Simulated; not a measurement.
## HfB2/AlN/NbN: conductance for both polarities

Wanted: the change of resistance of HfB2/AlN/NbN with the barrier's polarity. The lower electrode is HfB2 AlB2(0001), the upper one NbN rock salt(111); the barrier is AlN zinc blende(111) (whole bilayers). In the first transport cell, after relaxation, the nearest pair of electrode and barrier is B–N at 1.61 Å, along the normal, at the lower face and Nb–Al at 3.17 Å, at a slant, at the upper one. All share a net of side 3.15 Å, which strains the lower electrode by +0.0 %, the upper one by +0.8 % and the barrier by +1.2 %, against typed lattice constants near PBE's. The first steps treat the bulk electrodes alone.

Method: PBE DFT, plane waves, PAW files, in the first sound run; inputs show where later runs differ.

### Step 1. Set-up

Symmetry: P6/mmm, No. 191, hexagonal system. The conventional cell has a = 3.150 Å, b = 3.150 Å, c = 3.490 Å, α = 90.00°, β = 90.00°, γ = 120.00°. Nearest to Hf lie 12 B at 2.52 Å. Nearest to B lie 3 B at 1.82 Å and 6 Hf at 2.52 Å. Farther neighbours are not listed.

### Step 2. The strained electrode, 3 atoms, electrode HfB2 AlB2(0001)

The electrode is held to the junction's net and relaxed along the normal; its spacing is used for the ideal lead layers.

File input.yaml:

```yaml
crystal:
  lattice:
    - [3.15, 0.0, 0.0]
    - [-1.575, 2.7279800219, 0.0]
    - [0.0, 0.0, 3.49]
  atoms:
    - { symbol: Hf, position: [0.0, 0.0, 0.0] }
    - { symbol: B, position: [0.3333333333, 0.6666666667, 0.5] }
    - { symbol: B, position: [0.6666666667, 0.3333333333, 0.5] }
kpoints:
  mp_grid: { grid: [12, 12, 9] }
scf:
  occupations: { method: fermi_dirac, width: 0.1 }
  max_iter: 150
hamiltonian:
  xc: pbe
relax:
  f_tol: 0.01
  max_steps: 40
  cell: { fix: [a, b, angles] }
```

Launch:

```bash
$ dft run input.yaml --threads 4 --pin off --max-ram 12288MiB --backend cpu --events-out ev --progress --plain --runs-dir out
```

Numbers of over 12 decimals in the logs are rounded to 6 here.

The program printed:

```text
Engine: dft, aarch64-unknown-linux-gnu
Pseudopotentials: kind: paw
Pseudopotential: Hf, paw, valence charge 26, recommended cutoff 420 eV (normal), Hf.paw
Pseudopotential: B, paw, valence charge 3, recommended cutoff 420 eV (normal), B.paw
Functional definition: PBE
  parameter kappa = 0.804
  parameter beta = 0.066725
  exchange = pbe_x(kappa = kappa, mu = beta*pi^2/3)
  correlation = pbe_c(beta = beta)
Crystal: 3 atoms, lattice volume = 29.990 Å³
Basis set: ecut = 420 eV, 563 PW (Γ), exchange–correlation on 48×48×48 points (8 copies of the dense FFT grid, shifted against one another)
Bands: 20, of which v1, the nominal top of the filled ones, is band 16 counted from 1 (15 counted from 0)
Symmetry: 24 space group operations
Space group: P6/mmm (ITA 191), of the structure as read, at distance tolerance 3.1e-5 Å
k-points: 95 of 1296
Non-local potential: Hf, projectors of the file, l = 0: 3, l = 1: 2, l = 2: 2, l = 3: 3
Non-local potential: B, projectors of the file, l = 0: 2, l = 1: 2, l = 2: 1
PAW form: soft (Blöchl's): semilocal exchange-correlation on the pseudo side does not see the compensation charge
PAW one-centre angular grid: Hf, 590 points (default); XC on 64 Gauss nodes
PAW one-centre angular grid: B, 110 points (default); XC on 64 Gauss nodes
Initial density: superposition of atomic densities (neutral atoms: chi_scale 0, normalization atom), corrected by the library's trained network
Initial wavefunctions: pseudopotential atomic-orbital guess
Functional: x = pbe(κ = 0.804, μ = 0.219515), c = pbe(β = 0.066725)
SCF iter   1: F=—  HF=-16036.221709 eV  |F-HF|=—  |Δ(HF+E_count)|=         —  Δρ=1.76e-3  dr2=1.39e-3  ethr=1.77e-3  ⟨swp⟩=4.0  Hψ=7370  notcnv=0
preconditioner: auto → none  [metal: Δε(μ)=0.162 eV  Ē_g=17.427 eV  σ=0.100 eV  W_gap=0.38  n_scr=8 (ndim 8)  ℏωp=37.1 eV  f_vac=0.000  D(μ)=0.22/eV (n_scr^D=0)  sad-step TF]
SCF iter   2: F=—  HF=-16036.221406 eV  |F-HF|=—  |Δ(HF+E_count)|=   3.03e-4  Δρ=1.02e-3  dr2=5.61e-4  ethr=4.34e-6  ⟨swp⟩=2.0  Hψ=3290  notcnv=0
SCF iter   3: F=—  HF=-16036.221294 eV  |F-HF|=—  |Δ(HF+E_count)|=   1.11e-4  Δρ=5.23e-4  dr2=1.31e-4  ethr=1.75e-6  ⟨swp⟩=2.0  Hψ=3039  notcnv=0
SCF iter   4: F=—  HF=-16036.221222 eV  |F-HF|=—  |Δ(HF+E_count)|=   7.20e-5  Δρ=6.53e-5  dr2=1.52e-6  ethr=4.10e-7  ⟨swp⟩=2.0  Hψ=3424  notcnv=0
SCF iter   5: F=—  HF=-16036.221241 eV  |F-HF|=—  |Δ(HF+E_count)|=   1.85e-5  Δρ=1.65e-5  dr2=5.39e-8  ethr=4.76e-9  ⟨swp⟩=2.0  Hψ=3074  notcnv=0
SCF iter   6: F=-16036.221241 eV  HF=-16036.221241 eV  |F-HF|=3.99e-9  |Δ(HF+E_count)|=   6.04e-9  Δρ=4.04e-6  dr2=5.33e-9  ethr=1.68e-10  ⟨swp⟩=2.7  Hψ=7256  notcnv=0
SCF 1 converged in 6 iterations: F = -16036.221241 eV  dr2 = 5.33e-9
  greatest PAW one-centre occupation: 0.998 electrons in one spin orbital (limit 2), on the Hf atom at site 0 (counted from 0), in its partial waves of l = 0
relax step   1: F+E_penalty+E_count = -16036.22124090 eV  Δ(F+E_penalty+E_count) = +0.000e0 eV  max|allowed force component| = 3.701e-17 eV/Å  Δτ_max = 0.0000 Å  P = -0.962 GPa  Ω = 29.990 Å³  fix = [a, b, alpha, beta, gamma]  reactions: a -1.139, b -1.139 GPa  (6 SCF iters, dr2 threshold 1.00e-7 eV, accepted)
Crystal: 3 atoms, lattice volume = 29.918 Å³
Initial density: handed on by an earlier stage of this run
Initial wavefunctions: those handed on with the density
iter 1 solved again at ethr=7.42e-8 eV; its pass at ethr=3.10e-3 eV (dr2=2.37e-5 eV) is discarded
SCF iter   1: F=—  HF=-16036.221343 eV  |F-HF|=—  |Δ(HF+E_count)|=         —  Δρ=2.69e-4  dr2=2.70e-5  ethr=7.42e-8  ⟨swp⟩=2.2  Hψ=10232  notcnv=0
preconditioner: auto → none  [metal: Δε(μ)=0.164 eV  Ē_g=17.439 eV  σ=0.100 eV  W_gap=0.38  n_scr=8 (ndim 8)  ℏωp=37.2 eV  f_vac=0.000  D(μ)=0.22/eV (n_scr^D=0)]
SCF iter   2: F=—  HF=-16036.221354 eV  |F-HF|=—  |Δ(HF+E_count)|=   1.12e-5  Δρ=1.16e-4  dr2=4.49e-6  ethr=7.42e-8  ⟨swp⟩=2.0  Hψ=3391  notcnv=0
SCF iter   3: F=—  HF=-16036.221352 eV  |F-HF|=—  |Δ(HF+E_count)|=   1.24e-6  Δρ=5.71e-5  dr2=4.43e-7  ethr=1.40e-8  ⟨swp⟩=2.0  Hψ=3050  notcnv=0
SCF iter   4: F=-16036.221352 eV  HF=-16036.221352 eV  |F-HF|=2.66e-8  |Δ(HF+E_count)|=   1.42e-8  Δρ=2.00e-5  dr2=6.04e-8  ethr=9.37e-10  ⟨swp⟩=4.2  Hψ=6925  notcnv=0
SCF 2 converged in 4 iterations: F = -16036.221352 eV  dr2 = 6.04e-8
relax step   2: F+E_penalty+E_count = -16036.22135243 eV  Δ(F+E_penalty+E_count) = -1.115e-4 eV  max|allowed force component| = 3.701e-16 eV/Å  Δτ_max = 0.0000 Å  P = -0.414 GPa  Ω = 29.918 Å³  energy of the carried Pulay correction = +8.008e-5 eV  fix = [a, b, alpha, beta, gamma]  reactions: a -0.855, b -0.855 GPa  (4 SCF iters, dr2 threshold 3.00e-7 eV, accepted)
Crystal: 3 atoms, lattice volume = 29.949 Å³
iter 1 solved again at ethr=1.18e-8 eV; its pass at ethr=3.10e-3 eV (dr2=3.78e-6 eV) is discarded
SCF iter   1: F=—  HF=-16036.221347 eV  |F-HF|=—  |Δ(HF+E_count)|=         —  Δρ=1.04e-4  dr2=4.42e-6  ethr=1.18e-8  ⟨swp⟩=2.3  Hψ=10283  notcnv=0
preconditioner: auto → none  [metal: Δε(μ)=0.161 eV  Ē_g=17.440 eV  σ=0.100 eV  W_gap=0.38  n_scr=8 (ndim 8)  ℏωp=37.2 eV  f_vac=0.000  D(μ)=0.22/eV (n_scr^D=0)]
SCF iter   2: F=—  HF=-16036.221364 eV  |F-HF|=—  |Δ(HF+E_count)|=   1.68e-5  Δρ=4.44e-5  dr2=7.76e-7  ethr=1.18e-8  ⟨swp⟩=2.0  Hψ=3425  notcnv=0
SCF iter   3: F=-16036.221363 eV  HF=-16036.221363 eV  |F-HF|=3.07e-8  |Δ(HF+E_count)|=   2.58e-7  Δρ=2.12e-5  dr2=6.51e-8  ethr=9.37e-10  ⟨swp⟩=4.3  Hψ=6900  notcnv=0
SCF 3 converged in 3 iterations: F = -16036.221363 eV  dr2 = 6.51e-8
relax step   3: F+E_penalty+E_count = -16036.22136332 eV  Δ(F+E_penalty+E_count) = -1.088e-5 eV  max|allowed force component| = 3.793e-16 eV/Å  Δτ_max = 0.0000 Å  P = -0.653 GPa  Ω = 29.949 Å³  energy of the carried Pulay correction = +4.516e-5 eV  fix = [a, b, alpha, beta, gamma]  reactions: a -0.979, b -0.979 GPa  (3 SCF iters, dr2 threshold 3.00e-7 eV, accepted)
Initial wavefunctions: pseudopotential atomic-orbital guess (no wavefunctions were taken with the density)
iter 1 solved again at ethr=5.59e-9 eV; its pass at ethr=3.10e-3 eV (dr2=1.79e-6 eV) is discarded
SCF iter   1: F=—  HF=-16036.221296 eV  |F-HF|=—  |Δ(HF+E_count)|=         —  Δρ=2.13e-5  dr2=6.59e-8  ethr=5.59e-9  ⟨swp⟩=3.7  Hψ=13517  notcnv=0
preconditioner: auto → none  [metal: Δε(μ)=0.161 eV  Ē_g=17.439 eV  σ=0.100 eV  W_gap=0.38  n_scr=8 (ndim 8)  ℏωp=37.2 eV  f_vac=0.000  D(μ)=0.22/eV (n_scr^D=0)]
SCF iter   2: F=—  HF=-16036.221314 eV  |F-HF|=—  |Δ(HF+E_count)|=   1.81e-5  Δρ=1.00e-5  dr2=1.81e-8  ethr=2.06e-10  ⟨swp⟩=2.0  Hψ=3423  notcnv=0
SCF iter   3: F=—  HF=-16036.221314 eV  |F-HF|=—  |Δ(HF+E_count)|=  9.30e-10  Δρ=4.48e-6  dr2=3.75e-9  ethr=5.65e-11  ⟨swp⟩=2.0  Hψ=3214  notcnv=0
SCF iter   4: F=—  HF=-16036.221314 eV  |F-HF|=—  |Δ(HF+E_count)|=  6.97e-10  Δρ=7.26e-7  dr2=6.46e-11  ethr=1.17e-11  ⟨swp⟩=2.0  Hψ=3422  notcnv=0
SCF iter   5: F=-16036.221314 eV  HF=-16036.221314 eV  |F-HF|=2.18e-11  |Δ(HF+E_count)|=  2.91e-11  Δρ=2.39e-7  dr2=1.70e-11  ethr=1.00e-12  ⟨swp⟩=5.6  Hψ=8846  notcnv=0
SCF 4 converged in 5 iterations: F = -16036.221314 eV  dr2 = 1.70e-11
relax step   4: F+E_penalty+E_count = -16036.22131426 eV  Δ(F+E_penalty+E_count) = +4.906e-5 eV  max|allowed force component| = 3.793e-16 eV/Å  Δτ_max = 0.0000 Å  P = -0.655 GPa  Ω = 29.949 Å³  fix = [a, b, alpha, beta, gamma]  reactions: a -0.980, b -0.980 GPa  stress off target by 4.36e-3 GPa on what of the cell is left free  SCF on the basis re-selected at this cell (its energy is not comparable with the rows above)  (5 SCF iters)
basis re-selected at this cell: Δ(F+E_penalty+E_count) = +4.906e-5 eV, ΔP = -0.002 GPa vs the last step (what re-selecting the basis moved, of the pressure what is left beyond the Pulay correction that the steps carried, after the strain that the cell walked since its last selection, with what the two solves' SCF thresholds leave and, on support functions, any second-order correction that the steps lacked; it is no m [...]
SCF converged after 5 iterations
Free energy (F): -16036.221314 eV
Harris-Foulkes:  -16036.221314 eV  (|F-HF|=2.18e-11)
Internal energy: -16036.213710 eV  (E = F + TS)
E sigma→0 (E₀):  -16036.217512 eV
Entropy (-TS):   -0.007604 eV (-2.535 meV/atom)
Fermi energy:    20.422213 eV
--- Per-component energies (eV) ---
  E_band       = 122.994205
  E_kinetic    = 525.165461
  E_local      = -5295.998200  (includes V_loc(G=0)·N_el)
  E_nonlocal   = -1221.922815
  E_hartree    = 2522.548950
  E_xc         = -366.763995
  E_vxc        = -345.976589  (∫ρ·V_xc dr)
  E_paw        = -7085.296741  (= ΣΔE_a)
  E_vpaw       = 1416.628502  (= ΣTr[D̂ρ^β])
  E_aug_tail   = -0.000007  (compensation charges beyond the density's cutoff)
  E_ewald      = -5113.946363
  E_smearing   = -0.007604  (= −TS)
  E_closure    = -0.000000  (closes the sum)
  Σ components = -16036.221314   (vs F -16036.221314, Δ=0.00e0)
--- Forces (eV/Å), atoms counted from 1 ---
  atom   1  Hf     0.00000000     0.00000000     0.00000000
  atom   2  B     -0.00000000    -0.00000000    -0.00000000
  atom   3  B      0.00000000     0.00000000     0.00000000
  max |Σ_I F_I| component: 3.70e-17 eV/Å
--- Stress (GPa, compression-positive) ---
       -0.980466      -0.000000       0.000000
       -0.000000      -0.980466       0.000000
        0.000000       0.000000      -0.004362
  P = ⅓ Tr σ = -0.6551 GPa (-6.551 kbar)
--- Relaxed structure (3 steps of the walk, 3 accepted, 1 SCFs on fresh bases) ---
  F+E_penalty+E_count = -16036.22131426 eV   max|allowed force component| = 3.793e-16 eV/Å   (the final SCF, on the basis selected at the relaxed cell)
  cell:  # Å, volume = 29.9495 Å³
    - [3.150000, 0, 0]
    - [-1.575000, 2.727980, 0]
    - [0, 0, 3.485281]
  atoms:
    - { symbol: Hf, position: [0, 0, 0] }
    - { symbol: B, position: [0.333333, 0.666667, 0.500000] }
    - { symbol: B, position: [0.666667, 0.333333, 0.500000] }
```

It took 3 s on 4 threads of Arm Neoverse V1, shared host; peak memory 0.38 GiB.

Relaxation path:

| step | energy less that of the first step (eV) | largest force component (eV/Å) | pressure (GPa) | volume (Å³) |
| --- | --- | --- | --- | --- |
| 1 | 0.0000 | 0.0000 | -0.96 | 29.99 |
| 2 | -0.0001 | 0.0000 | -0.41 | 29.92 |
| 3 | -0.0001 | 0.0000 | -0.65 | 29.95 |
| 4* | -0.0001 | 0.0000 | -0.66 | 29.95 |

Relaxation steps marked * repeat the geometry before them on a plane-wave basis chosen anew for their cell, so energy and pressure can jump there.

The run keeps the 24 symmetry operations that it works with, so distortions that break them were not tested.

| conventional cell, symmetrised | before | after | change |
| --- | --- | --- | --- |
| a (Å) | 3.150 | 3.150 | -0.0 % |
| b (Å) | 3.150 | 3.150 | -0.0 % |
| c (Å) | 3.490 | 3.485 | -0.1 % |
| volume (Å³/atom) | 10.00 | 9.98 | -0.1 % |

Final coordinates:

```xyz
3
Lattice="3.1500 0.0000 0.0000 -1.5750 2.7280 0.0000 0.0000 0.0000 3.4853" Properties=species:S:1:pos:R:3 pbc="T T T"
Hf    0.0000    0.0000    0.0000
B     0.0000    1.8187    1.7426
B     1.5750    0.9093    1.7426
```

This step gave:

| Quantity | Value |
| --- | --- |
| free energy | -16036.2213 eV |
| Fermi energy | 20.42 eV |
| pressure | -0.6551 GPa |

The cell shrank by 0.1 % in volume.

### Step 3. The strained electrode, 6 atoms, electrode NbN rock salt(111)

System of this step: NbN. The structure is trigonal, space group R-3m (No. 166). Conventional cell: a = 3.150 Å, b = 3.150 Å, c = 7.614 Å, α = 90.00°, β = 90.00°, γ = 120.00°. Nearest to Nb lie 6 N at 2.22 Å. Nearest to N lie 6 Nb at 2.22 Å. Farther neighbours and most contacts between anions are not listed.

The electrode is held to the junction's net and relaxed along the normal; its spacing is used for the ideal lead layers.

input.yaml, the sections that differ from step 2:

```yaml
crystal:
  lattice:
    - [3.15, 0.0, 0.0]
    - [-1.575, 2.7279800219, 0.0]
    - [0.0, 0.0, 7.6135048852]
  atoms:
    - { symbol: Nb, position: [0.0, 0.0, 0.0] }
    - { symbol: "N", position: [0.3333333333, 0.6666666667, 0.1666666667] }
    - { symbol: Nb, position: [0.6666666667, 0.3333333333, 0.3333333333] }
    - { symbol: "N", position: [0.0, 0.0, 0.5] }
    - { symbol: Nb, position: [0.3333333333, 0.6666666667, 0.6666666667] }
    - { symbol: "N", position: [0.6666666667, 0.3333333333, 0.8333333333] }
kpoints:
  mp_grid: { grid: [12, 12, 4] }
# scf, hamiltonian, relax: as in step 2
```

The program printed:

```text
[...]
Crystal: 6 atoms, lattice volume = 65.424 Å³
Basis set: ecut = 420 eV, 1261 PW (Γ), exchange–correlation on 48×48×108 points (8 copies of the dense FFT grid, shifted against one another)
Bands: 33, of which v1, the nominal top of the filled ones, is band 27 counted from 1 (26 counted from 0)
Symmetry: 36 space group operations
[...]
k-points: 69 of 576
[...]
SCF iter   1: F=—  HF=-14814.673074 eV  |F-HF|=—  |Δ(HF+E_count)|=         —  Δρ=2.01e-3  dr2=1.04e-3  ethr=1.77e-3  ⟨swp⟩=5.3  Hψ=20063  notcnv=0  defer=13
automatic band count: the SCF goes on with 39 bands, as 33 were too few: the levels above may hold too much charge
[...]
SCF iter   2: F=—  HF=-14814.672637 eV  |F-HF|=—  |Δ(HF+E_count)|=   4.37e-4  Δρ=1.27e-3  dr2=5.44e-4  ethr=1.93e-6  ⟨swp⟩=2.0  Hψ=4669  notcnv=0  defer=10
[...]
SCF iter   6: F=-14814.672910 eV  HF=-14814.672910 eV  |F-HF|=9.06e-10  |Δ(HF+E_count)|=   3.25e-8  Δρ=2.16e-6  dr2=1.40e-9  ethr=1.85e-10  ⟨swp⟩=4.0  Hψ=7274  notcnv=0
SCF 1 converged in 6 iterations: F = -14814.672910 eV  dr2 = 1.40e-9
[...]
relax step   1: F+E_penalty+E_count = -14814.67291001 eV  Δ(F+E_penalty+E_count) = +0.000e0 eV  max|allowed force component| = 1.402e-26 eV/Å  Δτ_max = 0.0000 Å  P = -2.642 GPa  Ω = 65.424 Å³  fix = [a, b, alpha, beta, gamma]  reactions: a -3.290, b -3.290 GPa  (6 SCF iters, dr2 threshold 1.00e-7 eV, accepted)
Crystal: 6 atoms, lattice volume = 65.120 Å³
Bands: 39, of which v1, the nominal top of the filled ones, is band 27 counted from 1 (26 counted from 0)
[...]
SCF iter   6: F=-14814.674358 eV  HF=-14814.674358 eV  |F-HF|=5.09e-11  |Δ(HF+E_count)|=  2.02e-10  Δρ=5.87e-7  dr2=1.63e-10  ethr=9.79e-12  ⟨swp⟩=1.0  Hψ=7273  notcnv=0
SCF 2 converged in 6 iterations: F = -14814.674358 eV  dr2 = 1.63e-10
relax step   2: F+E_penalty+E_count = -14814.67435829 eV  Δ(F+E_penalty+E_count) = -1.448e-3 eV  max|allowed force component| = 5.261e-27 eV/Å  Δτ_max = 0.0000 Å  P = -1.237 GPa  Ω = 65.120 Å³  energy of the carried Pulay correction = +7.954e-4 eV  fix = [a, b, alpha, beta, gamma]  reactions: a -2.189, b -2.189 GPa  (6 SCF iters, dr2 threshold 6.00e-7 eV, accepted)
Crystal: 6 atoms, lattice volume = 65.221 Å³
[...]
SCF iter   6: F=-14814.674303 eV  HF=-14814.674303 eV  |F-HF|=9.09e-12  |Δ(HF+E_count)|=  2.00e-11  Δρ=1.97e-7  dr2=1.88e-11  ethr=1.06e-12  ⟨swp⟩=1.0  Hψ=7399  notcnv=0
SCF 3 converged in 6 iterations: F = -14814.674303 eV  dr2 = 1.88e-11
relax step   3: F+E_penalty+E_count = -14814.67430268 eV  Δ(F+E_penalty+E_count) = +5.561e-5 eV  max|allowed force component| = 7.278e-28 eV/Å  Δτ_max = 0.0000 Å  P = -1.707 GPa  Ω = 65.221 Å³  energy of the carried Pulay correction = +5.311e-4 eV  fix = [a, b, alpha, beta, gamma]  reactions: a -2.557, b -2.557 GPa  (6 SCF iters, dr2 threshold 6.00e-7 eV, accepted)
[...]
SCF iter   8: F=-14814.673814 eV  HF=-14814.673814 eV  |F-HF|=3.64e-12  |Δ(HF+E_count)|=  3.64e-12  Δρ=2.45e-10  dr2=8.42e-18  ethr=1.00e-12  ⟨swp⟩=1.1  Hψ=5668  notcnv=0
SCF 4 converged in 8 iterations: F = -14814.673814 eV  dr2 = 8.42e-18
relax step   4: F+E_penalty+E_count = -14814.67381392 eV  Δ(F+E_penalty+E_count) = +4.888e-4 eV  max|allowed force component| = 1.095e-28 eV/Å  Δτ_max = 0.0000 Å  P = -1.719 GPa  Ω = 65.221 Å³  fix = [a, b, alpha, beta, gamma]  reactions: a -2.564, b -2.564 GPa  stress off target by 2.84e-2 GPa on what of the cell is left free  SCF on the basis re-selected at this cell (its energy is not comparable with the rows above)  (8 SCF iters)
[...]
SCF converged after 8 iterations
Free energy (F): -14814.673814 eV
[...]
Internal energy: -14814.577316 eV  (E = F + TS)
E sigma→0 (E₀):  -14814.625565 eV
Entropy (-TS):   -0.096498 eV (-16.083 meV/atom)
Fermi energy:    20.020357 eV
[...]
--- Stress (GPa, compression-positive) ---
       -2.564217      -0.000000       0.000000
        0.000000      -2.564217       0.000000
        0.000000       0.000000      -0.028416
  P = ⅓ Tr σ = -1.7190 GPa (-17.190 kbar)
--- Relaxed structure (3 steps of the walk, 3 accepted, 1 SCFs on fresh bases) ---
[...]
cell:  # Å, volume = 65.2205 Å³
    - [3.150000, 0, 0]
    - [-1.575000, 2.727980, 0]
    - [0, 0, 7.589838]
  atoms:
    - { symbol: Nb, position: [0, 0, 0] }
    - { symbol: N, position: [0.333333, 0.666667, 0.166667] }
    - { symbol: Nb, position: [0.666667, 0.333333, 0.333333] }
    - { symbol: N, position: [0, 0, 0.5] }
    - { symbol: Nb, position: [0.333333, 0.666667, 0.666667] }
    - { symbol: N, position: [0.666667, 0.333333, 0.833333] }
```

Wall time 8.2 s (4 threads); peak memory 0.47 GiB; 31 s of CPU time.

Relaxation path:

| step | energy less that of the first step (eV) | largest force component (eV/Å) | pressure (GPa) | volume (Å³) |
| --- | --- | --- | --- | --- |
| 1 | 0.0000 | 0.0000 | -2.64 | 65.42 |
| 2 | -0.0014 | 0.0000 | -1.24 | 65.12 |
| 3 | -0.0014 | 0.0000 | -1.71 | 65.22 |
| 4* | -0.0009 | 0.0000 | -1.72 | 65.22 |

Relaxation steps marked * repeat the geometry before them on a plane-wave basis chosen anew for their cell, so energy and pressure can jump there.

The run keeps the 36 symmetry operations that it works with, so distortions that break them were not tested.

| conventional cell, symmetrised | before | after | change |
| --- | --- | --- | --- |
| a (Å) | 3.150 | 3.150 | -0.0 % |
| b (Å) | 3.150 | 3.150 | -0.0 % |
| c (Å) | 7.614 | 7.590 | -0.3 % |
| volume (Å³/atom) | 10.90 | 10.87 | -0.3 % |

The relaxed structure:

```cif
data_structure
_symmetry_space_group_name_H-M 'P 1'
_symmetry_Int_Tables_number 1
_cell_length_a 3.1500
_cell_length_b 3.1500
_cell_length_c 7.5898
_cell_angle_alpha 90.000
_cell_angle_beta 90.000
_cell_angle_gamma 120.000
_cell_volume 65.22
loop_
_atom_site_label
_atom_site_type_symbol
_atom_site_fract_x
_atom_site_fract_y
_atom_site_fract_z
_atom_site_occupancy
Nb1 Nb 0.00000 0.00000 0.00000 1
N2 N 0.33333 0.66667 0.16667 1
Nb3 Nb 0.66667 0.33333 0.33333 1
N4 N 0.00000 0.00000 0.50000 1
Nb5 Nb 0.33333 0.66667 0.66667 1
N6 N 0.66667 0.33333 0.83333 1
```

This step gave:

| Item | Value |
| --- | --- |
| free energy | -14814.6738 eV |
| Fermi energy | 20.02 eV |
| pressure | -1.719 GPa |

The cell shrank by 0.3 % in volume.

(Part 1 of 6 ends here.)

[Logs are printed without paths, hosts, clocks, repeated set-up lines and the standing remarks that a program may print on its own settings, such as how far it seeks lower states.]

[Hosts, paths, dates, database ids (printed as entryN), source tags and the programs' standing remarks are cut or masked in the printed files.]
